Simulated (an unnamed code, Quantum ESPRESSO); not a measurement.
# RbCaH3 (Pm-3m): Raman and infrared activity, part 2 of 3

Wanted: vibrational spectra of RbCaH3 (Pm-3m) from linear and non-linear response.

Quantum ESPRESSO 8.0 development, patched; DFT LDA, scalar-relativistic, plane waves, PseudoDojo norm-conserving pseudopotentials.

So far. Step 2 (A first look): A gap of 2.9 eV opens on this mesh, so the crystal is taken as an insulator; the start stands at -2.4 GPa. Step 4 (Self-consistent run for the response): The cell stands at -0.009 GPa, close enough for phonons. The relaxed cell has a = 4.397 Å (conventional setting).

### 5. Linear response at Γ

At q = 0 one unit cell holds all displacements; symmetry groups them into irreducible representations that are solved one by one. The response to a field gives ε∞ and the Born charges, which polar modes need. Third-order response adds the Raman tensors.

Contents of ph.in:

```
phonons
&inputph
   prefix = 'x'
   outdir = './tmp'
   fildyn = 'g.dyn'
   tr2_ph = 1.0d-18
   epsil = .true.
   lraman = .true.
   elop = .true.
/
0.000000000000 0.000000000000 0.000000000000
```

The run is started by

```
> OMP_NUM_THREADS=1 mpirun -n 2 ph.x -nk 2 -in ph.in > ph.out
```

The program printed:

```text
[banners, grids, parts of the stress and lines that vanish by symmetry left out]
[banner, memory and clock lines left out]
Program PHONON v.8.0dev

[...]
(   1q-points):
[...]
Exchange-correlation= PW
                           (   1   4   0   0   0   0   0)
[...]
kinetic-energy cut-off    =      74.0000  Ry
     charge density cut-off    =     296.0000  Ry
     convergence threshold     =      1.0E-18
[...]
Exchange-correlation= PW
                           (   1   4   0   0   0   0   0)
[...]
q = (   0.0000000   0.0000000   0.0000000 )
     49 Sym.Ops. (with q -> -q+G )
     G cutoff =  517.6553  (  49317 G-vectors)     FFT grid: ( 45, 45, 45)
     number of k points=    10
[...]
Mode symmetry, O_h (m-3m)  point group:
[...]
Dielectric constant
[...]
End of electric fields calculation
          Dielectric constant in cartesian axis
          (       3.478037125       0.000000000       0.000000000 )
          (       0.000000000       3.478037125       0.000000000 )
          (       0.000000000       0.000000000       3.478037125 )
          Effective charges (d Force / dE) in cartesian axis without acoustic sum rule applied (asr)
           atom    1  Rb    Mean Z*:        1.08934
      Ex  (        1.08934        0.00000        0.00000 )
      Ey  (        0.00000        1.08934        0.00000 )
      Ez  (        0.00000        0.00000        1.08934 )
           atom    2  Ca    Mean Z*:        1.74226
      Ex  (        1.74226        0.00000        0.00000 )
      Ey  (        0.00000        1.74226        0.00000 )
      Ez  (        0.00000        0.00000        1.74226 )
           atom    3  H     Mean Z*:       -0.94666
      Ex  (       -1.07180        0.00000        0.00000 )
      Ey  (        0.00000       -0.88409        0.00000 )
      Ez  (        0.00000        0.00000       -0.88409 )
           atom    4  H     Mean Z*:       -0.94666
      Ex  (       -0.88409        0.00000        0.00000 )
      Ey  (        0.00000       -1.07180        0.00000 )
      Ez  (        0.00000        0.00000       -0.88409 )
           atom    5  H     Mean Z*:       -0.94666
      Ex  (       -0.88409        0.00000        0.00000 )
      Ey  (        0.00000       -0.88409        0.00000 )
      Ez  (        0.00000        0.00000       -1.07180 )
          Effective charges Sum: Mean:       -0.00838
[...]
Effective charges (d Force / dE) in cartesian axis with asr applied:
           atom    1  Rb    Mean Z*:        1.09102
[...]
atom    2  Ca    Mean Z*:        1.74394
[...]
atom    3  H     Mean Z*:       -0.94498
[...]
atom    4  H     Mean Z*:       -0.94498
[...]
atom    5  H     Mean Z*:       -0.94498
[...]
Dielectric constant from finite-differences
          (       3.478081878       0.000000000       0.000000000 )
          (       0.000000000       3.478081878       0.000000000 )
          (       0.000000000       0.000000000       3.478081878 )
[...]
(       0.000000000       0.000000000       0.000000000 )
          (       0.000000000       0.000000000       0.000000000 )
          (       0.000000000      -0.000000000       0.000000000 )
          (       0.000000000       0.000000000       0.000000000 )
          (       0.000000000       0.000000000       0.000000000 )
          (       0.000000000       0.000000000       0.000000000 )
          (       0.000000000       0.000000000       0.000000000 )
          (       0.000000000       0.000000000       0.000000000 )
[...]
(       0.000000000       0.000000000       0.000000000 )
          (       0.000000000       0.000000000       0.000000000 )
          (       0.000000000       0.000000000       0.000000000 )
          (       0.000000000       0.000000000       0.000000000 )
          (       0.000000000       0.000000000       0.000000000 )
[...]
Representation #   1 modes #   1   2   3
[...]
End of self-consistent calculation
     Convergence has been achieved
     Representation #   2 modes #   4   5   6
[...]
End of self-consistent calculation
     Convergence has been achieved
     Representation #   3 modes #   7   8   9
[...]
End of self-consistent calculation
     Convergence has been achieved
     Representation #   4 modes #  10  11  12
[...]
End of self-consistent calculation
     Convergence has been achieved
     Representation #   5 modes #  13  14  15
[...]
End of self-consistent calculation
     Convergence has been achieved
[...]
Dielectric constant in cartesian axis
          (       3.478037125       0.000000000       0.000000000 )
          (       0.000000000       3.478037125       0.000000000 )
          (       0.000000000       0.000000000       3.478037125 )
          Effective charges (d Force / dE) in cartesian axis without acoustic sum rule applied (asr)
           atom    1  Rb    Mean Z*:        1.08934
      Ex  (        1.08934        0.00000        0.00000 )
      Ey  (        0.00000        1.08934        0.00000 )
      Ez  (        0.00000        0.00000        1.08934 )
           atom    2  Ca    Mean Z*:        1.74226
      Ex  (        1.74226        0.00000        0.00000 )
      Ey  (        0.00000        1.74226        0.00000 )
      Ez  (        0.00000        0.00000        1.74226 )
           atom    3  H     Mean Z*:       -0.94666
      Ex  (       -1.07180        0.00000        0.00000 )
      Ey  (        0.00000       -0.88409        0.00000 )
      Ez  (        0.00000        0.00000       -0.88409 )
           atom    4  H     Mean Z*:       -0.94666
      Ex  (       -0.88409        0.00000        0.00000 )
      Ey  (        0.00000       -1.07180        0.00000 )
      Ez  (        0.00000        0.00000       -0.88409 )
           atom    5  H     Mean Z*:       -0.94666
      Ex  (       -0.88409        0.00000        0.00000 )
      Ey  (        0.00000       -0.88409        0.00000 )
      Ez  (        0.00000        0.00000       -1.07180 )
          Effective charges Sum: Mean:       -0.00838
[...]
Effective charges (d Force / dE) in cartesian axis with asr applied:
           atom    1  Rb    Mean Z*:        1.09102
[...]
atom    2  Ca    Mean Z*:        1.74394
[...]
atom    3  H     Mean Z*:       -0.94498
[...]
atom    4  H     Mean Z*:       -0.94498
[...]
atom    5  H     Mean Z*:       -0.94498
[...]
q = (    0.000000000   0.000000000   0.000000000 )
[...]
freq (    1) =      -0.022535 [THz] =      -0.751685 [cm-1]
     freq (    2) =      -0.022535 [THz] =      -0.751685 [cm-1]
     freq (    3) =      -0.022535 [THz] =      -0.751685 [cm-1]
     freq (    4) =       3.244552 [THz] =     108.226604 [cm-1]
     freq (    5) =       3.244552 [THz] =     108.226604 [cm-1]
     freq (    6) =       3.244552 [THz] =     108.226604 [cm-1]
     freq (    7) =      10.431181 [THz] =     347.946731 [cm-1]
     freq (    8) =      10.431181 [THz] =     347.946731 [cm-1]
     freq (    9) =      10.431181 [THz] =     347.946731 [cm-1]
     freq (   10) =      12.129307 [THz] =     404.590127 [cm-1]
     freq (   11) =      12.129307 [THz] =     404.590127 [cm-1]
     freq (   12) =      12.129307 [THz] =     404.590127 [cm-1]
     freq (   13) =      36.187625 [THz] =    1207.089251 [cm-1]
     freq (   14) =      36.187625 [THz] =    1207.089251 [cm-1]
     freq (   15) =      36.187625 [THz] =    1207.089251 [cm-1]
[...]
Mode symmetry, O_h (m-3m)  point group:
     freq (   1-   3) =         -0.8  [cm-1]   --> T_1u G_15  G_4- I
     freq (   4-   6) =        108.2  [cm-1]   --> T_1u G_15  G_4- I
     freq (   7-   9) =        347.9  [cm-1]   --> T_2u G_25  G_5-
     freq (  10-  12) =        404.6  [cm-1]   --> T_1u G_15  G_4- I
     freq (  13-  15) =       1207.1  [cm-1]   --> T_1u G_15  G_4- I
```

Numbers from this step:

- miss of the charge sum rule: 0.008380 e
- largest acoustic frequency at the zone centre before the sum rule: -0.75 cm⁻¹
- highest optical zone-centre mode (no LO-TO term): 1207 cm⁻¹
- lowest optical zone-centre mode: 108.2 cm⁻¹
- mean high-frequency dielectric constant: 3.478
- largest Born charge in size (third of the trace): 1.742 e

Born charge (rows field, columns displacement), before the sum rule (e), principal values of the symmetric part by kind of site:

| atom | atoms with these values | low | middle | high | mean |
| --- | --- | --- | --- | --- | --- |
| Rb1 | 1 | 1.09 | 1.09 | 1.09 | 1.09 |
| Ca2 | 1 | 1.74 | 1.74 | 1.74 | 1.74 |
| H3 | 3 | -1.07 | -0.88 | -0.88 | -0.95 |

In full for Rb1:

```
1.09 0.00 0.00
0.00 1.09 0.00
0.00 0.00 1.09
```

High-frequency dielectric tensor:

```
3.48 0.00 0.00
0.00 3.48 0.00
0.00 0.00 3.48
```

The acoustic modes at Γ come out as far as 0.8 cm⁻¹ from zero, where they should vanish, a small numerical error; the Born charges miss their sum rule by 0.0084 e, which is good.

### 6. Zone-centre analysis

A rigid shift of the crystal must cost nothing, but grids and finite bases break this; the acoustic sum rule is imposed before the matrix is diagonalised again. With Born charges the intensities follow, and the static dielectric tensor.

Contents of dynmat.in:

```
&input
   fildyn = 'g.dyn'
   asr = 'simple'
   fileig = 'dynmat.eig'
   lperm = .true.
/
```

The run is started by

```
> dynmat.x -in dynmat.in > dynmat.out
```

The program printed:

```text
[banner, memory and clock lines left out]
Program DYNMAT v.8.0dev

     Reading Dynamical Matrix from file g.dyn
     ...Force constants read
     ...epsilon and Z* read
     ...Raman cross sections read
     A direction for q was not specified:TO-LO splitting will be absent

     Polarizability (A^3 units)
     multiply by 0.547641 for Clausius-Mossotti correction (not under assume_isolated = 'mt')
        16.763490    0.000000    0.000000
         0.000000   16.763490    0.000000
         0.000000    0.000000   16.763490

     IR activities are in (D/A)^2/amu units

# mode   [cm-1]    [THz]      IR
    1      0.00    0.0000    0.0000
    2      0.00    0.0000    0.0000
    3      0.00    0.0000    0.0000
    4    108.23    3.2447    0.9820
    5    108.23    3.2447    0.9820
    6    108.23    3.2447    0.9820
    7    347.93   10.4308    0.0000
    8    347.93   10.4308    0.0000
    9    347.93   10.4308    0.0000
   10    404.58   12.1290   39.3540
   11    404.58   12.1290   39.3540
   12    404.58   12.1290   39.3540
   13   1207.08   36.1874   23.5905
   14   1207.08   36.1874   23.5905
   15   1207.08   36.1874   23.5905

Electronic dielectric permittivity tensor (relative, adimensional)
         3.478037    0.000000    0.000000
         0.000000    3.478037    0.000000
         0.000000    0.000000    3.478037

 ... with zone-center polar mode contributions
        12.019516    0.000000   -0.000000
         0.000000   12.019516   -0.000000
        -0.000000   -0.000000   12.019516

[end of the log left out, with the tail of the file of modes that dynmat.x writes under the same name]
```

Numbers from this step:

```
mean static dielectric constant : 12.02
```

Unit eigenvectors of the mass-weighted matrix after the sum rule; no LO-TO term. The modes at Γ (shares of kinetic energy by element, %):

| mode | frequency (cm⁻¹) | symmetry | Rb % | Ca % | H % |
| --- | --- | --- | --- | --- | --- |
| 1 | 0.0 | acoustic | 66 | 31 | 2 |
| 2 | 0.0 | acoustic | 66 | 31 | 2 |
| 3 | 0.0 | acoustic | 66 | 31 | 2 |
| 4 | 108.2 | T1u | 34 | 62 | 5 |
| 5 | 108.2 | T1u | 34 | 62 | 5 |
| 6 | 108.2 | T1u | 34 | 62 | 5 |
| 7 | 347.9 | T2u | 0 | 0 | 100 |
| 8 | 347.9 | T2u | 0 | 0 | 100 |
| 9 | 347.9 | T2u | 0 | 0 | 100 |
| 10 | 404.6 | T1u | 0 | 5 | 95 |
| 11 | 404.6 | T1u | 0 | 5 | 95 |
| 12 | 404.6 | T1u | 0 | 5 | 95 |
| 13 | 1207.1 | T1u | 0 | 2 | 98 |
| 14 | 1207.1 | T1u | 0 | 2 | 98 |
| 15 | 1207.1 | T1u | 0 | 2 | 98 |

Displacements in mode 5 (108.2 cm⁻¹), the largest set to 1:
```
Rb1 -0.48  0.10  0.01
Ca2  0.95 -0.19 -0.02
H3   0.89 -0.20 -0.02
H4   1.00 -0.18 -0.02
H5   1.00 -0.20 -0.01
```

Displacements in mode 15 (1207.1 cm⁻¹), the largest set to 1:
```
Rb1  0.00  0.00  0.00
Ca2  0.00  0.00 -0.02
H3   0.00  0.00 -0.05
H4   0.00  0.00 -0.05
H5   0.00  0.00  1.00
```

Degenerate modes summed, no LO-TO term. Lines of the infrared spectrum (strongest = 100):

| position (cm⁻¹) | lines merged | label | IR intensity, relative |
| --- | --- | --- | --- |
| 108 | 3 | T1u | 2.5 |
| 348 | 3 | T2u | 0.0 |
| 405 | 3 | T1u | 100 |
| 1207 | 3 | T1u | 60 |

Static dielectric tensor (ions relaxed, fixed cell):

```
12.02  0.00  0.00
 0.00 12.02  0.00
 0.00  0.00 12.02
```

The rule moves no optical mode by more than 0.1 cm⁻¹.

### 7. Sum rules set otherwise: a sum rule for molecules or wires on a crystal

This rule also removes rotations, which suits wires and not a crystal; it is tried to see the harm.

Contents of dynmat.in:

```
&input
   fildyn = 'g.dyn'
   asr = 'one-dim'
   fileig = 'dynmat.eig'
   lperm = .true.
/
```

The run is started by

```
> dynmat.x -in dynmat.in > dynmat.out
```

The program printed:

```text
[banner, memory and clock lines left out]
Program DYNMAT v.8.0dev

     Reading Dynamical Matrix from file g.dyn
     ...Force constants read
     ...epsilon and Z* read
     ...Raman cross sections read
asr rotation axis in 1D system=    3
     Acoustic Sum Rule: || Z*(ASR) - Z*(orig)|| =    6.492028E-03
     Acoustic Sum Rule: ||dyn(ASR) - dyn(orig)||=    4.273653E-02
     Message from routine dynmat:
     WARNING: the charges keep any dipole. Ignore the strengths of the modes set to zero; with q typed a rigid rotation may get a frequency
     A direction for q was not specified:TO-LO splitting will be absent

     Polarizability (A^3 units)
     multiply by 0.547641 for Clausius-Mossotti correction (not under assume_isolated = 'mt')
        16.763490    0.000000    0.000000
         0.000000   16.763490    0.000000
         0.000000    0.000000   16.763490

     IR activities are in (D/A)^2/amu units

# mode   [cm-1]    [THz]      IR
    1     -0.00   -0.0000    0.0000
    2     -0.00   -0.0000    0.0117
    3     -0.00   -0.0000    0.0217
    4      0.00    0.0000    0.0020
    5    108.23    3.2447    0.9818
    6    108.23    3.2447    0.9818
    7    338.21   10.1393   28.0726
    8    347.95   10.4312    0.0000
    9    347.95   10.4312    0.0000
   10    404.57   12.1287   39.3548
   11    404.57   12.1287   39.3548
   12    465.75   13.9630   10.6317
   13   1193.03   35.7660   25.1867
   14   1207.09   36.1875   23.5899
   15   1207.09   36.1875   23.5899

Electronic dielectric permittivity tensor (relative, adimensional)
         3.478037    0.000000    0.000000
         0.000000    3.478037    0.000000
         0.000000    0.000000    3.478037

 ... with zone-center polar mode contributions
        11.664258    0.355235    0.000000
         0.355235   11.664258    0.000000
         0.000000    0.000000   12.019493

[end of the log left out, with the tail of the file of modes that dynmat.x writes under the same name]
```

The program raised no error, yet the settings are not those of a careful run.

The fault: a sum rule for molecules or wires on a crystal; 1 optical mode is projected out to zero frequency, as if it were a rotation, and the static dielectric tensor is spoilt.

For a crystal the rule has to be 'simple' or 'crystal'.

Zone-centre frequencies as printed; negative means imaginary. Modes:

| mode | frequency (cm⁻¹) |
| --- | --- |
| 1 | 0 |
| 2 | 0 |
| 3 | 0 |
| 4 | 0 |
| 5 | 108.2 |
| 6 | 108.2 |
| 7 | 338.2 |
| 8 | 347.9 |
| 9 | 347.9 |
| 10 | 404.6 |
| 11 | 404.6 |
| 12 | 465.8 |
| 13 | 1193 |
| 14 | 1207 |
| 15 | 1207 |

### 8. Sum rules set otherwise (asr no)

Without the rule the raw error of the acoustic modes shows.

Contents of dynmat.in:

```
&input
   fildyn = 'g.dyn'
   asr = 'no'
   fileig = 'dynmat.eig'
   lperm = .true.
/
```

The run is started by

```
> dynmat.x -in dynmat.in > dynmat.out
```

The program printed:

```text
[banner, memory and clock lines left out]
Program DYNMAT v.8.0dev

     Reading Dynamical Matrix from file g.dyn
     ...Force constants read
     ...epsilon and Z* read
     ...Raman cross sections read
     A direction for q was not specified:TO-LO splitting will be absent

     Polarizability (A^3 units)
     multiply by 0.547641 for Clausius-Mossotti correction (not under assume_isolated = 'mt')
        16.763490    0.000000    0.000000
         0.000000   16.763490    0.000000
         0.000000    0.000000   16.763490

     IR activities are in (D/A)^2/amu units

# mode   [cm-1]    [THz]      IR
    1     -0.75   -0.0226    0.0000
    2     -0.75   -0.0226    0.0000
    3     -0.75   -0.0226    0.0000
    4    108.23    3.2446    0.9888
    5    108.23    3.2446    0.9888
    6    108.23    3.2446    0.9888
    7    347.95   10.4312    0.0000
    8    347.95   10.4312    0.0000
    9    347.95   10.4312    0.0000
   10    404.59   12.1293   39.4923
   11    404.59   12.1293   39.4923
   12    404.59   12.1293   39.4923
   13   1207.09   36.1876   23.6587
   14   1207.09   36.1876   23.6587
   15   1207.09   36.1876   23.6587

Electronic dielectric permittivity tensor (relative, adimensional)
         3.478037    0.000000    0.000000
         0.000000    3.478037    0.000000
         0.000000    0.000000    3.478037

 ... with zone-center polar mode contributions
        12.056350   -0.000000   -0.000000
        -0.000000   12.056350    0.000000
        -0.000000    0.000000   12.056350

[end of the log left out, with the tail of the file of modes that dynmat.x writes under the same name]
```

This step gave:

```yaml
mean_static_dielectric_constant: 12.06
```

Zone-centre frequencies as printed; negative means imaginary. Modes:

| mode | frequency (cm⁻¹) |
| --- | --- |
| 1 | -0.75 |
| 2 | -0.75 |
| 3 | -0.75 |
| 4 | 108.2 |
| 5 | 108.2 |
| 6 | 108.2 |
| 7 | 347.9 |
| 8 | 347.9 |
| 9 | 347.9 |
| 10 | 404.6 |
| 11 | 404.6 |
| 12 | 404.6 |
| 13 | 1207 |
| 14 | 1207 |
| 15 | 1207 |

Against the first rule no mode moves by more than 0.8 cm⁻¹.

### 9. The LO-TO splitting (1 0 0)

A longitudinal polar mode sets up a macroscopic field that stiffens it; the term hangs on the direction from which q goes to zero.

Contents of dynmat.in:

```
&input
   fildyn = 'g.dyn'
   asr = 'simple'
   fileig = 'dynmat.eig'
   q(1) = 1.0
   q(2) = 0.0
   q(3) = 0.0
/
```

The run is started by

```
> dynmat.x -in dynmat.in > dynmat.out
```

The program printed:

```text
[banner, memory and clock lines left out]
Program DYNMAT v.8.0dev

     Reading Dynamical Matrix from file g.dyn
     ...Force constants read
     ...epsilon and Z* read
     ...Raman cross sections read

     Polarizability (A^3 units)
     multiply by 0.547641 for Clausius-Mossotti correction (not under assume_isolated = 'mt')
        16.763490    0.000000    0.000000
         0.000000   16.763490    0.000000
         0.000000    0.000000   16.763490

     IR activities are in (D/A)^2/amu units

# mode   [cm-1]    [THz]      IR
    1     -0.00   -0.0000    0.0000
    2     -0.00   -0.0000    0.0000
    3      0.00    0.0000    0.0000
    4    108.23    3.2447    0.9820
    5    108.23    3.2447    0.9820
    6    118.59    3.5552    0.1069
    7    347.93   10.4308    0.0000
    8    347.93   10.4308    0.0000
    9    347.93   10.4308    0.0000
   10    404.58   12.1290   39.3540
   11    404.58   12.1290   39.3540
   12    641.56   19.2336   28.7688
   13   1207.08   36.1874   23.5905
   14   1207.08   36.1874   23.5905
   15   1291.48   38.7176   35.0508

[end of the log left out, with the tail of the file of modes that dynmat.x writes under the same name]
```

Read from the output:

* highest mode moved by the LO-TO term: 1291 cm⁻¹

Zone-centre frequencies as printed; negative means imaginary. Modes:

| mode | frequency (cm⁻¹) |
| --- | --- |
| 1 | 0 |
| 2 | 0 |
| 3 | 0 |
| 4 | 108.2 |
| 5 | 108.2 |
| 6 | 118.6 |
| 7 | 347.9 |
| 8 | 347.9 |
| 9 | 347.9 |
| 10 | 404.6 |
| 11 | 404.6 |
| 12 | 641.6 |
| 13 | 1207 |
| 14 | 1207 |
| 15 | 1291 |

The field moves 3 modes; the highest of them now lies at 1292 cm⁻¹, where the highest that moved away lay at 1207.

(Part 2 of 3 ends here.)

[Host names and launcher messages were left out of these logs when they were recorded.]

[Logs are printed without paths, hosts, clocks, repeated set-up lines and the standing remarks that a program may print on its own settings, such as how far it seeks lower states.]

[Hosts, paths, dates, database ids (printed as entryN), source tags and the programs' standing remarks are cut or masked in the printed files.]
